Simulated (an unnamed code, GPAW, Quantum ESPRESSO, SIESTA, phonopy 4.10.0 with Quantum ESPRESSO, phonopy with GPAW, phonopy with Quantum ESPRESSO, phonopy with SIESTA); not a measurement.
# NbTlSe3 (Pm-3m): zone-centre modes from displaced atoms

Is this structure of NbTlSe3 (Pm-3m) stable at the zone centre, and do the programs agree?

Main program and level: Quantum ESPRESSO 7.5; DFT LDA, scalar-relativistic, plane waves, JTH PAW pseudopotentials (first level).

The structure was built from a prototype and need not be the compound's stable phase.

### 1. The starting structure

It takes space group Pm-3m (No. 221, cubic). Conventional cell: a = 5.135 Å, b = 5.135 Å, c = 5.135 Å, α = 90.00°, β = 90.00°, γ = 90.00°. Nearest to Tl lie 12 Se at 3.63 Å. Nearest to Nb lie 6 Se at 2.57 Å. Nearest to Se lie 2 Nb at 2.57 Å. Farther neighbours and most contacts between anions are not listed.

### 2. A probe with smearing

A cheap run with smearing and empty bands tells whether the crystal has a gap, which sets the smearing width and the k meshes later on.

This step: DFT LDA, scalar-relativistic, plane waves, PAW; PAW set soft_1 (unnamed code).

input.yaml

```yaml
crystal:
  lattice:
    - [5.1352, 0.0, 0.0]
    - [0.0, 5.1352, 0.0]
    - [0.0, 0.0, 5.1352]
  atoms:
    - { symbol: Tl, position: [0.0, 0.0, 0.0] }
    - { symbol: Nb, position: [0.5, 0.5, 0.5] }
    - { symbol: Se, position: [0.5, 0.5, 0.0] }
    - { symbol: Se, position: [0.5, 0.0, 0.5] }
    - { symbol: Se, position: [0.0, 0.5, 0.5] }
kpoints:
  mp_grid: { grid: [4, 4, 4] }
hamiltonian:
  xc: lda
  pseudopotentials: { kind: paw, paw: { folder: soft_1 }, xc_functional: pbe }
scf:
  occupations: { method: gaussian, width: 0.1 }
output:
  forces: true
  stress: true
  eigenvalues: true
```

Started as:

```sh
> dft run input.yaml --threads 4 --pin off --max-ram 9216MiB --backend cpu --events-out ev --progress --plain --runs-dir out
```

Numbers of over 12 decimals in the logs are rounded to 6 here.

Log:

```text
Engine: dft, aarch64-unknown-linux-gnu
Pseudopotentials: kind: paw
Pseudopotential: Tl, paw, valence charge 13, recommended cutoff 420 eV (normal), soft_1/Tl.paw
Pseudopotential: Nb, paw, valence charge 13, recommended cutoff 420 eV (normal), soft_1/Nb.paw
Pseudopotential: Se, paw, valence charge 16, recommended cutoff 420 eV (normal), soft_1/Se.paw
Functional definition: SPW92
  exchange = slater_x
  correlation = pw_c
Crystal: 5 atoms, lattice volume = 135.417 Å³
Basis set: ecut = 420 eV, 2601 PW (Γ)
Bands: 45, of which v1, the nominal top of the filled ones, is band 37 counted from 1 (36 counted from 0)
Symmetry: 48 space group operations
Space group: Pm-3m (ITA 221), of the structure as read, at distance tolerance 5.1e-5 Å
k-points: 10 of 64
Non-local potential: Tl, projectors of the file, l = 0: 2, l = 1: 2, l = 2: 2, l = 3: 1
Non-local potential: Nb, projectors of the file, l = 0: 3, l = 1: 2, l = 2: 2, l = 3: 1
[...]
--- Forces (eV/Å), atoms counted from 1 ---
  atom   1  Tl    -0.00000000     0.00000000     0.00000000
  atom   2  Nb     0.00000000     0.00000000     0.00000000
  atom   3  Se    -0.00000000    -0.00000000     0.00000000
  atom   4  Se    -0.00000000     0.00000000     0.00000000
  atom   5  Se    -0.00000000     0.00000000     0.00000000
  max |Σ_I F_I| component: 2.48e-29 eV/Å
--- Stress (GPa, compression-positive) ---
       -5.716250       0.000000       0.000000
        0.000000      -5.716250       0.000000
        0.000000       0.000000      -5.716250
  P = ⅓ Tr σ = -5.7163 GPa (-57.163 kbar)
--- Band table (eV; the first three rows and the last of 10) ---
  k-point 0: bands = [... 33 lower, 6.8070, 7.1871, 7.1871, 7.1871, 7.2829, 7.2829, 7.2829, 8.8917, ... 3 higher]
  k-point 1: bands = [... 33 lower, 6.5781, 6.6105, 7.1907, 7.1907, 7.1983, 8.5838, 8.5838, 8.8972, ... 3 higher]
  k-point 2: bands = [... 33 lower, 6.4360, 7.0496, 7.2097, 7.2821, 7.2821, 8.9016, 9.3267, 9.3267, ... 3 higher]
  k-point 9: bands = [... 33 lower, 3.6078, 8.1387, 8.1387, 8.1387, 9.1833, 9.1833, 9.1833, 13.2946, ... 3 higher]
[key lines of the parts left out:]
SCF converged after 9 iterations
Free energy (F): -31742.587994 eV
Fermi energy:    7.830213 eV
```

The job ended after 1.1 s (4 threads of Arm Neoverse V2, shared host; peak memory 0.45 GiB).

Numbers from this step:

| Property | Result |
| --- | --- |
| pressure | -5.716 GPa |
| volume per atom | 27.08 Å³ |
| gap on the k-mesh | 0 eV |

No gap opens on this mesh, so smearing is kept; the start stands at -5.7 GPa.

### 3. The level's own cell, Quantum ESPRESSO LDA

A level has its own equilibrium cell, which is sought here; levels that aren't relaxed below take the first one's cell. Plane waves with JTH PAW potentials: the basis doesn't move with the atoms and converges with the cutoff.

This step: DFT LDA, scalar-relativistic, plane waves, JTH PAW pseudopotentials (Quantum ESPRESSO 7.5).

relax.py

```python
import os
import numpy as np
from ase.io import read, write
from ase.calculators.espresso import Espresso, EspressoProfile
from ase.constraints import FixSymmetry
from ase.optimize import BFGS
from ase.filters import FrechetCellFilter

def calculator(label):
    return Espresso(profile=EspressoProfile(command='mpirun -n 4 pw.x -nk 4', pseudo_dir=os.path.abspath('pseudo')), directory=label,
                    pseudopotentials={'Tl': 'Tl.upf', 'Nb': 'Nb.upf', 'Se': 'Se.upf'}, kpts=(8, 8, 8),
                    input_data=dict(ecutwfc=54.0, ecutrho=270.0, occupations='smearing', smearing='fd', degauss=0.00735, conv_thr=1e-10,
                                    mixing_beta=0.7, electron_maxstep=200, tprnfor=True, tstress=True, disk_io='none'))

atoms = read('POSCAR')
atoms.set_constraint(FixSymmetry(atoms, symprec=1e-3))
atoms.calc = calculator('relax')
opt = BFGS(FrechetCellFilter(atoms), trajectory='relax.traj')
if not opt.run(fmax=0.002, steps=80):
    raise RuntimeError('relaxation not converged')
print('cell', atoms.cell.cellpar().round(4), 'volume per atom', round(atoms.get_volume() / len(atoms), 4))
```

POSCAR

```
Tl Nb Se
 1.0000000000000000
     5.1352000000000002    0.0000000000000000    0.0000000000000000
     0.0000000000000000    5.1352000000000002    0.0000000000000000
     0.0000000000000000    0.0000000000000000    5.1352000000000002
 Tl  Nb  Se 
   1   1   3
Direct
  0.0000000000000000  0.0000000000000000  0.0000000000000000
  0.5000000000000000  0.5000000000000000  0.5000000000000000
  0.5000000000000000  0.5000000000000000  0.0000000000000000
  0.5000000000000000  0.0000000000000000  0.5000000000000000
  0.0000000000000000  0.5000000000000000  0.5000000000000000
```

Started as:

```sh
> python relax.py
```

Log:

```text
[clock times left out]
Step          Energy          fmax
BFGS:    0   -22991.669689        0.931434
BFGS:    1   -22991.704495        0.852192
BFGS:    2   -22991.861572        0.115280
BFGS:    3   -22991.865308        0.011390
BFGS:    4   -22991.865215        0.000091
cell [ 4.9925  4.9925  4.9925 90.     90.     90.    ] volume per atom 24.888
```

Relaxation path:

| step | energy less that of the first step (eV) | volume (Å³) |
| --- | --- | --- |
| 1 | 0.0000 | 135.42 |
| 2 | -0.0348 | 134.34 |
| 3 | -0.1919 | 123.29 |
| 4 | -0.1956 | 124.55 |
| 5 | -0.1955 | 124.44 |

| conventional cell, symmetrised | before | after | change |
| --- | --- | --- | --- |
| a (Å) | 5.135 | 4.993 | -2.8 % |
| b (Å) | 5.135 | 4.993 | -2.8 % |
| c (Å) | 5.135 | 4.993 | -2.8 % |
| volume (Å³/atom) | 27.08 | 24.89 | -8.1 % |

Final coordinates:

```cif
data_structure
_symmetry_space_group_name_H-M 'P 1'
_symmetry_Int_Tables_number 1
_cell_length_a 4.9925
_cell_length_b 4.9925
_cell_length_c 4.9925
_cell_angle_alpha 90.000
_cell_angle_beta 90.000
_cell_angle_gamma 90.000
_cell_volume 124.44
loop_
_atom_site_label
_atom_site_type_symbol
_atom_site_fract_x
_atom_site_fract_y
_atom_site_fract_z
_atom_site_occupancy
Tl1 Tl 0.00000 0.00000 0.00000 1
Nb2 Nb 0.50000 0.50000 0.50000 1
Se3 Se 0.50000 0.50000 0.00000 1
Se4 Se 0.50000 0.00000 0.50000 1
Se5 Se 0.00000 0.50000 0.50000 1
```

Worked out from the results:

```
volume per atom : 24.89 Å³
```

The cutoff is raised for this step, since the stress converges more slowly than the forces and a low one would shrink the cell.

### 4. Forces on displaced atoms, Quantum ESPRESSO LDA (own cell)

At the zone centre all cells move alike, so single atoms of the unit cell are moved, by 0.03 Å along the few directions that symmetry leaves unlike.

forces.py

```python
import os
import numpy as np
from ase.io import read, write
from ase.calculators.espresso import Espresso, EspressoProfile
from glob import glob

def calculator(label):
    return Espresso(profile=EspressoProfile(command='mpirun -n 4 pw.x -nk 4', pseudo_dir=os.path.abspath('pseudo')), directory=label,
                    pseudopotentials={'Tl': 'Tl.upf', 'Nb': 'Nb.upf', 'Se': 'Se.upf'}, kpts=(8, 8, 8),
                    input_data=dict(ecutwfc=40.0, ecutrho=200.0, occupations='smearing', smearing='fd', degauss=0.00735, conv_thr=1e-10,
                                    mixing_beta=0.7, electron_maxstep=200, tprnfor=True, tstress=False, disk_io='none'))

forces = []
for name in sorted(glob('POSCAR-*')):
    atoms = read(name, format='vasp')
    atoms.calc = calculator(name.replace('POSCAR', 'disp'))
    forces.append(atoms.get_forces())
    print(name, 'energy', round(atoms.get_potential_energy(), 6), 'eV  largest force', round(float(abs(forces[-1]).max()), 5), 'eV/A', flush=True)
np.save('forces.npy', np.array(forces))
```

POSCAR

```
Tl Nb Se
 1.0000000000000000
     4.9925242000000010    0.0000000000000000    0.0000000000000000
     0.0000000000000000    4.9925242000000010    0.0000000000000000
     0.0000000000000000    0.0000000000000000    4.9925242000000010
 Tl  Nb  Se 
   1   1   3
Direct
  0.0000000000000000  0.0000000000000000  0.0000000000000000
  0.5000000000000000  0.5000000000000000  0.5000000000000000
  0.5000000000000000  0.5000000000000000  0.0000000000000000
  0.5000000000000000  0.0000000000000000  0.5000000000000000
  0.0000000000000000  0.5000000000000000  0.5000000000000000
```

displace.py

```python
import phonopy
from phonopy.interface.calculator import read_crystal_structure, write_supercells_with_displacements

cell, info = read_crystal_structure('POSCAR', interface_mode='vasp')
ph = phonopy.Phonopy(cell, supercell_matrix=[1, 1, 1], primitive_matrix='P')
ph.generate_displacements(distance=0.03)
write_supercells_with_displacements('vasp', ph.supercell, ph.supercells_with_displacements)
ph.save('phonopy_disp.yaml')
print(len(ph.supercells_with_displacements), 'displaced supercells of', len(ph.supercell), 'atoms')
```

Started as:

```sh
> python displace.py
> python forces.py
```

Log:

```text
POSCAR-001 energy -22991.825468 eV  largest force 0.00354 eV/A
POSCAR-002 energy -22991.823034 eV  largest force 0.22029 eV/A
POSCAR-003 energy -22991.822372 eV  largest force 0.26543 eV/A
```

The largest force components lie between 0.0035 and 0.27 eV/Å; forces this small want a tight SCF. The forces are taken at 40 Ry, well under the cutoff of the relaxation, so they carry a larger basis error.

### 5. Force constants by phonopy, Quantum ESPRESSO LDA (own cell)

Forces over shifts give the constants, symmetry fills in the rest, and the drift of the forces is removed so that the acoustic modes vanish at Γ.

phonons.py

```python
import numpy as np
import phonopy

ph = phonopy.load('phonopy_disp.yaml', produce_fc=False, is_nac=False)
f = np.load('forces.npy')
ph.forces = f - f.mean(axis=1, keepdims=True)
ph.produce_force_constants()
ph.symmetrize_force_constants()
ph.run_qpoints([[0, 0, 0]])
print('THz', np.round(ph.qpoints.frequencies[0], 3))
ph.set_irreps([0, 0, 0], degeneracy_tolerance=0.05)
ph.show_irreps()
```

Started as:

```sh
> python phonons.py
```

Log:

```text
THz [-0.     0.     0.     0.218  0.218  0.218  1.76   1.76   1.76   2.05
  2.05   2.05   7.33   7.33   7.33 ]

-------------------------------
  Irreducible representations
-------------------------------
q-point: [0. 0. 0.]
Point group: m-3m
Point group at q-point: m-3m

Original rotation matrices:

     1         2         3         4         5         6
 --------  --------  --------  --------  --------  --------
  1  0  0  -1  0  0   0 -1  0   0  1  0  -1  0  0   1  0  0
  0  1  0   0 -1  0   1  0  0  -1  0  0   0 -1  0   0  1  0
  0  0  1   0  0 -1   0  0  1   0  0 -1   0  0  1   0  0 -1

     7         8         9        10        11        12
 --------  --------  --------  --------  --------  --------
  0  1  0   0 -1  0   1  0  0  -1  0  0   0 -1  0   0  1  0
 -1  0  0   1  0  0   0 -1  0   0  1  0  -1  0  0   1  0  0
  0  0  1   0  0 -1   0  0 -1   0  0  1   0  0 -1   0  0  1

    13        14        15        16        17        18
 --------  --------  --------  --------  --------  --------
 -1  0  0   1  0  0   0  1  0   0 -1  0   0  0  1   0  0 -1
  0  1  0   0 -1  0   1  0  0  -1  0  0   1  0  0  -1  0  0
  0  0 -1   0  0  1   0  0 -1   0  0  1   0  1  0   0 -1  0

    19        20        21        22        23        24
 --------  --------  --------  --------  --------  --------
  0  0  1   0  0 -1   0  0  1   0  0 -1   0  0  1   0  0 -1
  0 -1  0   0  1  0  -1  0  0   1  0  0   0  1  0   0 -1  0
  1  0  0  -1  0  0   0 -1  0   0  1  0  -1  0  0   1  0  0

    25        26        27        28        29        30
 --------  --------  --------  --------  --------  --------
  0  0 -1   0  0  1   0  0 -1   0  0  1   0  0 -1   0  0  1
  1  0  0  -1  0  0   0 -1  0   0  1  0  -1  0  0   1  0  0
  0 -1  0   0  1  0  -1  0  0   1  0  0   0  1  0   0 -1  0

    31        32        33        34        35        36
 --------  --------  --------  --------  --------  --------
  0  0 -1   0  0  1   0  1  0   0 -1  0   1  0  0  -1  0  0
[...]
37        38        39        40        41        42
 --------  --------  --------  --------  --------  --------
[...]
43        44        45        46        47        48
 --------  --------  --------  --------  --------  --------
[...]
Transformation matrix:

 1.000  0.000  0.000
 0.000  1.000  0.000
 0.000  0.000  1.000

Rotation matrices after transformation matrix:

     E         i        C4        S4       C4^2       sgh
 --------  --------  --------  --------  --------  --------
[...]
C4        S4       C4^2       sgh       C2        sgd
 --------  --------  --------  --------  --------  --------
[...]
C4^2       sgh       C2        sgd       C3        S6
 --------  --------  --------  --------  --------  --------
[...]
C2        sgd       C3        S6        C4        S4
 --------  --------  --------  --------  --------  --------
[...]
C3        S6        C2        sgd       C3        S6
 --------  --------  --------  --------  --------  --------
[...]
C4        S4        C3        S6        C4        S4
 --------  --------  --------  --------  --------  --------
[...]
0  1  0   0 -1  0   0  0  1   0  0 -1   0  0  1   0  0 -1
  1  0  0  -1  0  0   1  0  0  -1  0  0   0 -1  0   0  1  0

    C3        S6        C2        sgd       C3        S6
 --------  --------  --------  --------  --------  --------
  0 -1  0   0  1  0  -1  0  0   1  0  0   0 -1  0   0  1  0
  0  0  1   0  0 -1   0  0  1   0  0 -1   0  0 -1   0  0  1
 -1  0  0   1  0  0   0  1  0   0 -1  0   1  0  0  -1  0  0

    C2        sgd       C3        S6        C4        S4
 --------  --------  --------  --------  --------  --------
 -1  0  0   1  0  0   0  1  0   0 -1  0   1  0  0  -1  0  0
  0  0 -1   0  0  1   0  0 -1   0  0  1   0  0 -1   0  0  1
  0 -1  0   0  1  0  -1  0  0   1  0  0   0  1  0   0 -1  0

Character table:

  1 (  -0.000): T1u
    ( 3,   0.0) ( 3, 180.0) ( 1,   0.0) ( 1, 180.0) ( 1, 180.0) ( 1,   0.0)
    ( 1,   0.0) ( 1, 180.0) ( 1, 180.0) ( 1,   0.0) ( 1, 180.0) ( 1,   0.0)
    ( 1, 180.0) ( 1,   0.0) ( 1, 180.0) ( 1,   0.0) ( 0,   0.0) ( 0,   0.0)
    ( 1, 180.0) ( 1,   0.0) ( 0,   0.0) ( 0,   0.0) ( 1,   0.0) ( 1, 180.0)
    ( 0,   0.0) ( 0,   0.0) ( 1, 180.0) ( 1,   0.0) ( 0,   0.0) ( 0,   0.0)
    ( 1,   0.0) ( 1, 180.0) ( 0,   0.0) ( 0,   0.0) ( 1,   0.0) ( 1, 180.0)
    ( 0,   0.0) ( 0,   0.0) ( 1, 180.0) ( 1,   0.0) ( 0,   0.0) ( 0,   0.0)
    ( 1, 180.0) ( 1,   0.0) ( 0,   0.0) ( 0,   0.0) ( 1,   0.0) ( 1, 180.0)

  4 (   0.218): T1u
    ( 3,   0.0) ( 3, 180.0) ( 1,   0.0) ( 1, 180.0) ( 1, 180.0) ( 1,   0.0)
    ( 1,   0.0) ( 1, 180.0) ( 1, 180.0) ( 1,   0.0) ( 1, 180.0) ( 1,   0.0)
    ( 1, 180.0) ( 1,   0.0) ( 1, 180.0) ( 1,   0.0) ( 0,   0.0) ( 0,   0.0)
    ( 1, 180.0) ( 1,   0.0) ( 0,   0.0) ( 0,   0.0) ( 1,   0.0) ( 1, 180.0)
    ( 0,   0.0) ( 0,   0.0) ( 1, 180.0) ( 1,   0.0) ( 0,   0.0) ( 0,   0.0)
    ( 1,   0.0) ( 1, 180.0) ( 0,   0.0) ( 0,   0.0) ( 1,   0.0) ( 1, 180.0)
    ( 0,   0.0) ( 0,   0.0) ( 1, 180.0) ( 1,   0.0) ( 0,   0.0) ( 0,   0.0)
    ( 1, 180.0) ( 1,   0.0) ( 0,   0.0) ( 0,   0.0) ( 1,   0.0) ( 1, 180.0)

  7 (   1.760): T2u
[...]
10 (   2.050): T1u
[...]
13 (   7.330): T1u
    ( 3,   0.0) ( 3, 180.0) ( 1,   0.0) ( 1, 180.0) ( 1, 180.0) ( 1,   0.0)
    ( 1,   0.0) ( 1, 180.0) ( 1, 180.0) ( 1,   0.0) ( 1, 180.0) ( 1,   0.0)
    ( 1, 180.0) ( 1,   0.0) ( 1, 180.0) ( 1,   0.0) ( 0,   0.0) ( 0,   0.0)
    ( 1, 180.0) ( 1,   0.0) ( 0,   0.0) ( 0,   0.0) ( 1,   0.0) ( 1, 180.0)
    ( 0,   0.0) ( 0,   0.0) ( 1, 180.0) ( 1,   0.0) ( 0,   0.0) ( 0,   0.0)
    ( 1,   0.0) ( 1, 180.0) ( 0,   0.0) ( 0,   0.0) ( 1,   0.0) ( 1, 180.0)
    ( 0,   0.0) ( 0,   0.0) ( 1, 180.0) ( 1,   0.0) ( 0,   0.0) ( 0,   0.0)
    ( 1, 180.0) ( 1,   0.0) ( 0,   0.0) ( 0,   0.0) ( 1,   0.0) ( 1, 180.0)
```

Worked out from the results:

```
highest optical zone-centre mode (no LO-TO term) : 244.5 cm⁻¹
lowest optical zone-centre mode                  : 7.27 cm⁻¹
```

No LO-TO term; unit eigenvectors of the mass-weighted matrix. The modes at Γ (shares of kinetic energy by element, %):

| mode | frequency (cm⁻¹) | symmetry | Tl % | Nb % | Se % |
| --- | --- | --- | --- | --- | --- |
| 1 | 0.0 | T1u | 38 | 17 | 44 |
| 2 | 0.0 | T1u | 38 | 17 | 44 |
| 3 | 0.0 | T1u | 38 | 17 | 44 |
| 4 | 7.3 | T1u | 62 | 9 | 29 |
| 5 | 7.3 | T1u | 62 | 9 | 29 |
| 6 | 7.3 | T1u | 62 | 9 | 29 |
| 7 | 58.7 | T2u | 0 | 0 | 100 |
| 8 | 58.7 | T2u | 0 | 0 | 100 |
| 9 | 58.7 | T2u | 0 | 0 | 100 |
| 10 | 68.4 | T1u | 0 | 51 | 49 |
| 11 | 68.4 | T1u | 0 | 51 | 49 |
| 12 | 68.4 | T1u | 0 | 51 | 49 |
| 13 | 244.5 | T1u | 0 | 23 | 77 |
| 14 | 244.5 | T1u | 0 | 23 | 77 |
| 15 | 244.5 | T1u | 0 | 23 | 77 |

Displacements in mode 9 (58.7 cm⁻¹), the largest set to 1:
```
Tl1  0.00  0.00  0.00
Nb2  0.00  0.00  0.00
Se3 -0.08 -0.09  0.00
Se4  0.08  0.00 -1.00
Se5  0.00  0.09  1.00
```

Displacements in mode 15 (244.5 cm⁻¹), the largest set to 1:
```
Tl1  0.00  0.00  0.00
Nb2  0.00 -0.16 -0.52
Se3  0.00 -0.06  1.00
Se4  0.00  0.31 -0.20
Se5  0.00 -0.06 -0.20
```

The lowest optical mode at Γ lies at 7 cm⁻¹.

### 6. Relaxing the cell, GPAW LDA

A level has its own equilibrium cell, which is sought here; levels that aren't relaxed below take the first one's cell. Plane waves don't move with the atoms and converge with the cutoff; the PAW setups add fixed atomic parts.

This step: DFT LDA, scalar-relativistic, plane waves, GPAW PAW setups (GPAW 26.7.0).

relax.py

```python
import os
import numpy as np
from ase.io import read, write
from gpaw import GPAW, PW, FermiDirac
from ase.constraints import FixSymmetry
from ase.optimize import BFGS
from ase.filters import FrechetCellFilter

def calculator(label):
    return GPAW(mode=PW(650), xc='LDA', kpts={'size': (8, 8, 8), 'gamma': True}, occupations=FermiDirac(0.1),
                convergence={'forces': 1e-4, 'density': 1e-7}, maxiter=200, txt=label + '.txt')

atoms = read('POSCAR')
atoms.set_constraint(FixSymmetry(atoms, symprec=1e-3))
atoms.calc = calculator('relax')
opt = BFGS(FrechetCellFilter(atoms), trajectory='relax.traj')
if not opt.run(fmax=0.002, steps=80):
    raise RuntimeError('relaxation not converged')
print('cell', atoms.cell.cellpar().round(4), 'volume per atom', round(atoms.get_volume() / len(atoms), 4))
```

POSCAR is that of step 4.

Started as:

```sh
> mpirun -n 4 gpaw python relax.py
```

Log:

```text
[clock times left out]
Step          Energy          fmax
BFGS:    0      -29.291529        0.032757
BFGS:    1      -29.291569        0.029351
BFGS:    2      -29.291728        0.000117
cell [ 4.988  4.988  4.988 90.    90.    90.   ] volume per atom 24.8209
cell [ 4.988  4.988  4.988 90.    90.    90.   ] volume per atom 24.8209
cell [ 4.988  4.988  4.988 90.    90.    90.   ] volume per atom 24.8209
cell [ 4.988  4.988  4.988 90.    90.    90.   ] volume per atom 24.8209
```

Little changed from the start: no atom moved by 0.005 Å and no cell edge by 0.1 %.

Worked out from the results:

```
volume per atom : 24.82 Å³
```

Its volume is 0.3 % below that of the first level. The cutoff is raised for this step, since the stress converges more slowly than the forces and a low one would shrink the cell.

(Part 1 of 3 ends here.)

[Host names and launcher messages were left out of these logs when they were recorded.]

[Logs are printed without paths, hosts, clocks, repeated set-up lines and the standing remarks that a program may print on its own settings, such as how far it seeks lower states.]

[Hosts, paths, dates, database ids (printed as entryN), source tags and the programs' standing remarks are cut or masked in the printed files.]
